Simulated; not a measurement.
# Simulated STM of Cu(110)-(3x1)-Tl surface alloy, part 3 of 3

Aim: Tersoff-Hamann images and vacuum spectra of Cu(110)-(3x1)-Tl surface alloy.

Plane-wave DFT, PBE, built-in PAW (the session's first sound run).

So far, work function, upper face (eV): step 2 (relaxing the slab) 4.17.

## (3) Band densities for the images (continued)

Level of this step: plane-wave DFT, PBE, built-in PAW; Tersoff-Hamann images.

Band density in the cb plane at fractional x = 0.000, with atoms of Cu and Tl within 0.2 Å of it.

Ten steps, logarithmic in the rise over the least value, from '0' (0.00 × 1e-1 Å⁻³) to '9' (9.83 × 1e-1 Å⁻³), each cell a mean:
```
00123478621247863113686421100000000000000000
00112334211123432112343321100000000000000000
00012222211112221112222222110000000000000000
00011222211112221111222222210000000000000000
00012233211112322111111223221000000000000000
00012256411125652111101222321000000000000000
00012379611127972111102212321000000000000000
00012368511126862111101222321000000000000000
00012234311123432111111223321000000000000000
00012222211112222111222223211000000000000000
00012222111111221112222222110000000000000000
00012233211122322112233222100000000000000000
00123356411135652112564321100000000000000000
00123589731258974114897431100000000000000000
00123478631247863114786421000000000000000000
00112334311123432112443321000000000000000000
00012222211112221111222211000000000000000000
00012222211112211111122211000000000000000000
00112233211122322112222221000000000000000000
00123356421135652113664321000000000000000000
00123589731258974114897431100000000000000000
```
Columns run along c (16.0 Å, from fractional 0.27 to 0.97 of the cell), rows up along b (7.7 Å). Atoms in or near the plane, at fractional coordinates: Cu at (0.38, 0.00), Cu at (0.38, 0.33), Cu at (0.38, 0.67), Cu at (0.49, 0.00), Cu at (0.49, 0.33), Cu at (0.49, 0.67), Cu at (0.60, 0.00), Cu at (0.60, 0.33), Tl at (0.64, 0.67).

By hand: a state at energy E under a flat barrier decays with κ = 0.512 √(barrier in eV) Å⁻¹. For the window at +0.05 V the mean barrier is 4.15 − (+0.03) = 4.13 eV, so κ = 1.04 Å⁻¹ for states at the zone centre; the fit gives 1.07 Å⁻¹. It is larger, as for states with momentum along the surface, which decay faster.

Over the biases and setpoints the corrugation runs from 0.90 to 2.4 Å.

## (4) Varying the input

A run with a changed input: it repeats the earlier run that gave the images with kpoints.mp_grid.grid from [16, 8, 1] to [4, 2, 1]; its output block differs too.

File input.yaml:

```yaml
crystal:
  lattice:
    - [3.61, 0.0, 0.0]
    - [0.0, 7.6579664403, 0.0]
    - [0.0, 0.0, 22.6133109602]
  atoms:
    - { symbol: Cu, position: [0.0, 1.7e-09, 0.3758848059] }
    - { symbol: Cu, position: [0.0, 0.3333333317, 0.3758848059] }
    - { symbol: Cu, position: [0.0, 0.6666666667, 0.3758848059] }
    - { symbol: Cu, position: [0.5, 0.1666666667, 0.4323262417] }
    - { symbol: Cu, position: [0.5, 0.5000000017, 0.4323262417] }
    - { symbol: Cu, position: [0.5, 0.8333333317, 0.4323262417] }
    - { symbol: Cu, position: [0.0, -0.0002826808, 0.4886131845] }
    - { symbol: Cu, position: [0.0, 0.3336160142, 0.4886131845] }
    - { symbol: Cu, position: [0.0, 0.6666666667, 0.4906837496] }
    - { symbol: Cu, position: [0.5, 0.1666666667, 0.5473532494] }
    - { symbol: Cu, position: [0.5, 0.4988204836, 0.5468709106] }
    - { symbol: Cu, position: [0.5, 0.8345128498, 0.5468709106] }
    - { symbol: Cu, position: [0.0, 0.0031320523, 0.5994754101] }
    - { symbol: Cu, position: [0.0, 0.330201281, 0.5994754101] }
    - { symbol: Tl, position: [0.0, 0.6666666667, 0.6400067172] }
kpoints:
  mp_grid: { grid: [4, 2, 1] }
hamiltonian:
  xc: pbe
scf:
  occupations: { method: fermi_dirac, width: 0.05 }
  convergence: { dr2_threshold: 1.0e-09 }
  n_extra_bands: 30
efield:
  axis: 3
  dipole_correction: true
  ramp_position: 0.97
  ramp_width: 0.06
output:
  band_densities: [{ e_range: [-0.4, 0] }, { e_range: [0, 0.4] }]
  write_potential: true
  write_density: true
  volumetric_format: npy
```

Launch:

```
$ dft run input.yaml --threads 4 --pin off --max-ram 6144MiB --backend cpu --events-out ev --progress --plain --runs-dir out
```

Numbers of over 12 decimals in the logs are rounded to 6 here.

Log:

```text
[...]
Crystal: 15 atoms, lattice volume = 625.151 Å³
Basis set: ecut = 420 eV, 12171 PW (Γ)
Bands: 170, of which v1, the nominal top of the filled ones, is band 140 counted from 1 (139 counted from 0)
Symmetry: 4 space group operations
[...]
k-points: 6 of 8
[...]
SCF iter   1: F=—  HF=-104191.513513 eV  |F-HF|=—  |Δ(HF+E_count)|=         —  Δρ=2.66e-3  dr2=2.81e-1  ethr=1.77e-3  p=0.034 e·Å  D=9.95e-3 V/Å  ΔV_dip=-0.23 eV  dr2_dipole=3.77e-2  V_vac-E_F(+/−)=3.97/4.19 eV  ⟨swp⟩=7.3  Hψ=4221  notcnv=0  defer=74
[...]
SCF iter  15: F=-104191.507495 eV  HF=-104191.507495 eV  |F-HF|=4.45e-9  |Δ(HF+E_count)|=   1.57e-8  Δρ=3.53e-7  dr2=9.26e-10  ethr=1.00e-12  p=0.038 e·Å  D=1.10e-2 V/Å  ΔV_dip=-0.25 eV  dr2_dipole=9.38e-12  V_vac-E_F(+/−)=4.16/4.41 eV  ⟨swp⟩=16.0  Hψ=4712  notcnv=0
SCF 1 converged in 15 iterations: F = -104191.507495 eV  dr2 = 9.26e-10
[...]
SCF converged after 15 iterations
Free energy (F): -104191.507495 eV
[...]
Internal energy: -104191.442832 eV  (E = F + TS)
E sigma→0 (E₀):  -104191.475163 eV
Entropy (-TS):   -0.064663 eV (-4.311 meV/atom)
Fermi energy:    1.972548 eV
Dipole field:    D = 0.011007 V/Å  (p = 0.038028 e·Å, saw-weighted, corrected)
Work function:   Φ+ = 4.1586 eV   Φ− = 4.4076 eV
[...]
--- Band table (eV; the first three rows and the last of 6) ---
  k-point 0: bands = [... 136 lower, 0.5357, 0.5955, 1.2790, 1.6369, 2.0707, 3.4450, 4.0593, 4.5745, ... 26 higher]
  k-point 1: bands = [... 136 lower, 0.8478, 1.6369, 1.8915, 1.9763, 2.3915, 2.5815, 3.0282, 3.6005, ... 26 higher]
  k-point 2: bands = [... 136 lower, 0.9431, 0.9486, 1.7294, 1.8043, 2.5566, 2.8625, 3.3846, 4.1113, ... 26 higher]
  k-point 5: bands = [... 136 lower, 1.2482, 1.4327, 1.5691, 1.8337, 2.0786, 2.3578, 2.6070, 3.0237, ... 26 higher]
--- Band densities, each state counted as filled ---
  window                                       electrons  max residual (eV)  cut levels
  e_range: [-0.4, 0]                            2.000000             9.4e-7           0
  e_range: [0, 0.4]                             2.750000             4.2e-5           0
```

Run time: 49 s. Hardware: 4 threads of Arm Neoverse N1, shared host; peak memory 2 GiB.

```
                                      quantity  this run  earlier run  difference
                work function, upper face (eV)     4.159        4.151      0.0080
                work function, lower face (eV)     4.408        4.421      -0.014
                 dipole along the normal (e·Å)   0.03803      0.04135     -0.0033
                decay constant at -0.4 V (Å⁻¹)     1.151        1.095       0.056
                decay constant at +0.4 V (Å⁻¹)     1.044        1.054     -0.0093
corrugation at +0.4 V, setpoint from 3.5 Å (Å)     1.290        1.216       0.074
```

What moves beyond 0.01 in its unit (for the dipole 0.5 % and 5e-5 e·Å, for corrugations under 0.1 Å a tenth of their size): dipole along the normal (-0.00332 e·Å), corrugation at +0.4 V, setpoint from 3.5 Å (+0.074 Å), decay constant at -0.4 V (+0.0564 Å⁻¹) and work function, lower face (-0.0137 eV).

The change shows in the results, which are not taken further.

## (5) The same run with other settings

Another changed input: it repeats the earlier run that gave the images with efield.dipole_correction from true to false and efield.amplitude to 0.05; its output block differs too.

Changes to input.yaml since step 4:

```diff
@@ -22,3 +22,3 @@
 kpoints:
-  mp_grid: { grid: [4, 2, 1] }
+  mp_grid: { grid: [16, 8, 1] }
 hamiltonian:
@@ -31,5 +31,6 @@
   axis: 3
-  dipole_correction: true
+  dipole_correction: false
   ramp_position: 0.97
   ramp_width: 0.06
+  amplitude: 0.05
 output:
```

Log:

```text
[...]
Crystal: 15 atoms, lattice volume = 625.151 Å³
Basis set: ecut = 420 eV, 12171 PW (Γ)
Bands: 170, of which v1, the nominal top of the filled ones, is band 140 counted from 1 (139 counted from 0)
Symmetry: 4 space group operations
[...]
k-points: 45 of 128
[...]
SCF iter   1: F=—  HF=-104191.748516 eV  |F-HF|=—  |Δ(HF+E_count)|=         —  Δρ=4.69e-3  dr2=2.04e0  ethr=1.77e-3  p=0.034 e·Å  V_vac-E_F(+/−)=4.60/3.59 eV  ⟨swp⟩=7.7  Hψ=32375  notcnv=0  defer=530
[...]
SCF iter  14: F=-104191.663214 eV  HF=-104191.663214 eV  |F-HF|=5.06e-9  |Δ(HF+E_count)|=   1.03e-8  Δρ=2.67e-7  dr2=3.81e-10  ethr=1.00e-12  p=0.171 e·Å  V_vac-E_F(+/−)=4.72/3.79 eV  ⟨swp⟩=16.4  Hψ=34213  notcnv=0
SCF 1 converged in 14 iterations: F = -104191.663214 eV  dr2 = 3.81e-10
[...]
SCF converged after 14 iterations
Free energy (F): -104191.663214 eV
[...]
Internal energy: -104191.612480 eV  (E = F + TS)
E sigma→0 (E₀):  -104191.637847 eV
Entropy (-TS):   -0.050734 eV (-3.382 meV/atom)
Fermi energy:    1.966734 eV
Dipole field:    D = 0.049413 V/Å  (p = 0.170711 e·Å, saw-weighted)
Work function:   not extracted (applied field tilts the vacuum); planar V_es + V_field profile in the machine report
[...]
--- Band table (eV; the first three rows and the last of 45) ---
  k-point 0: bands = [... 136 lower, 0.5452, 0.6053, 1.2703, 1.6473, 2.0880, 3.4351, 4.0646, 4.5952, ... 26 higher]
  k-point 1: bands = [... 136 lower, 0.5819, 0.6731, 1.1731, 1.6747, 2.2936, 3.3283, 4.0088, 4.6137, ... 26 higher]
  k-point 2: bands = [... 136 lower, 0.8221, 1.0166, 1.1078, 1.7654, 2.6948, 3.1180, 3.5610, 4.0469, ... 26 higher]
  k-point 44: bands = [... 136 lower, 1.2479, 1.4402, 1.5684, 1.8362, 2.0887, 2.3625, 2.6110, 3.0302, ... 26 higher]
--- Band densities, each state counted as filled ---
  window                                       electrons  max residual (eV)  cut levels
  e_range: [-0.4, 0]                            2.421875             4.0e-6           0
  e_range: [0, 0.4]                             1.859375             5.7e-5           0
```

Wall time 8.1 min (4 threads); peak memory 5.7 GiB.

```
                                      quantity  this run  earlier run  difference
                 dipole along the normal (e·Å)    0.1707      0.04135        0.13
                decay constant at -0.4 V (Å⁻¹)     1.139        1.095       0.044
corrugation at -0.4 V, setpoint from 3.5 Å (Å)     1.335        1.368      -0.033
                decay constant at +0.4 V (Å⁻¹)     1.099        1.054       0.046
corrugation at +0.4 V, setpoint from 3.5 Å (Å)     1.188        1.216      -0.028
```

The applied field differs between the two, so the dipoles differ in any case.

With the dipole correction off, the periodic images add a field of their own to the typed one.

Besides the dipole, what moves beyond 0.01 in its unit (for the dipole 0.5 % and 5e-5 e·Å, for corrugations under 0.1 Å a tenth of their size): decay constant at +0.4 V (+0.0457 Å⁻¹), decay constant at -0.4 V (+0.0442 Å⁻¹), corrugation at -0.4 V, setpoint from 3.5 Å (-0.033 Å) and corrugation at +0.4 V, setpoint from 3.5 Å (-0.0284 Å).

These numbers are not those of the isolated slab.

## (6) Results

```yaml
work_function: 4.15 eV
filled_states_sample_bias_minus_0p05_v_setpoint_the_mean_density_at_3p5_a: corrugation 1.3 Å, highest over Tl
filled_states_sample_bias_minus_0p4_v_setpoint_the_mean_density_at_3p5_a: corrugation 1.4 Å, highest over Tl
filled_states_sample_bias_minus_1p2_v_setpoint_the_mean_density_at_3p5_a: corrugation 1.1 Å, highest over Tl
empty_states_sample_bias_plus_0p05_v_setpoint_the_mean_density_at_3p5_a: corrugation 2.4 Å, highest over Tl
empty_states_sample_bias_plus_0p4_v_setpoint_the_mean_density_at_3p5_a: corrugation 1.2 Å, highest over Tl
empty_states_sample_bias_plus_1p2_v_setpoint_the_mean_density_at_3p5_a: corrugation 0.90 Å, highest over Tl
```

The bright spots lie over Tl in the filled states and over Tl in the empty states, with corrugations from 0.90 to 2.4 Å. Between 3 and 5 Å the density falls as exp(−2κz) with κ from 1.04 to 1.14 Å⁻¹, so the current drops by a factor of 8.0 to 9.8 per ångström. Windows of 0.1 eV or less hold few states of the mesh, so their images are sensitive to sampling. The Tersoff-Hamann model takes an s-wave tip and leaves out forces between tip and sample. The in-plane cell was held at the value typed in, not relaxed. Spin-orbit coupling is left out, which matters for the bands of elements this heavy.

[Logs are printed without paths, hosts, clocks, repeated set-up lines and the standing remarks that a program may print on its own settings, such as how far it seeks lower states.]

[Hosts, paths, dates, database ids (printed as entryN), source tags and the programs' standing remarks are cut or masked in the printed files.]
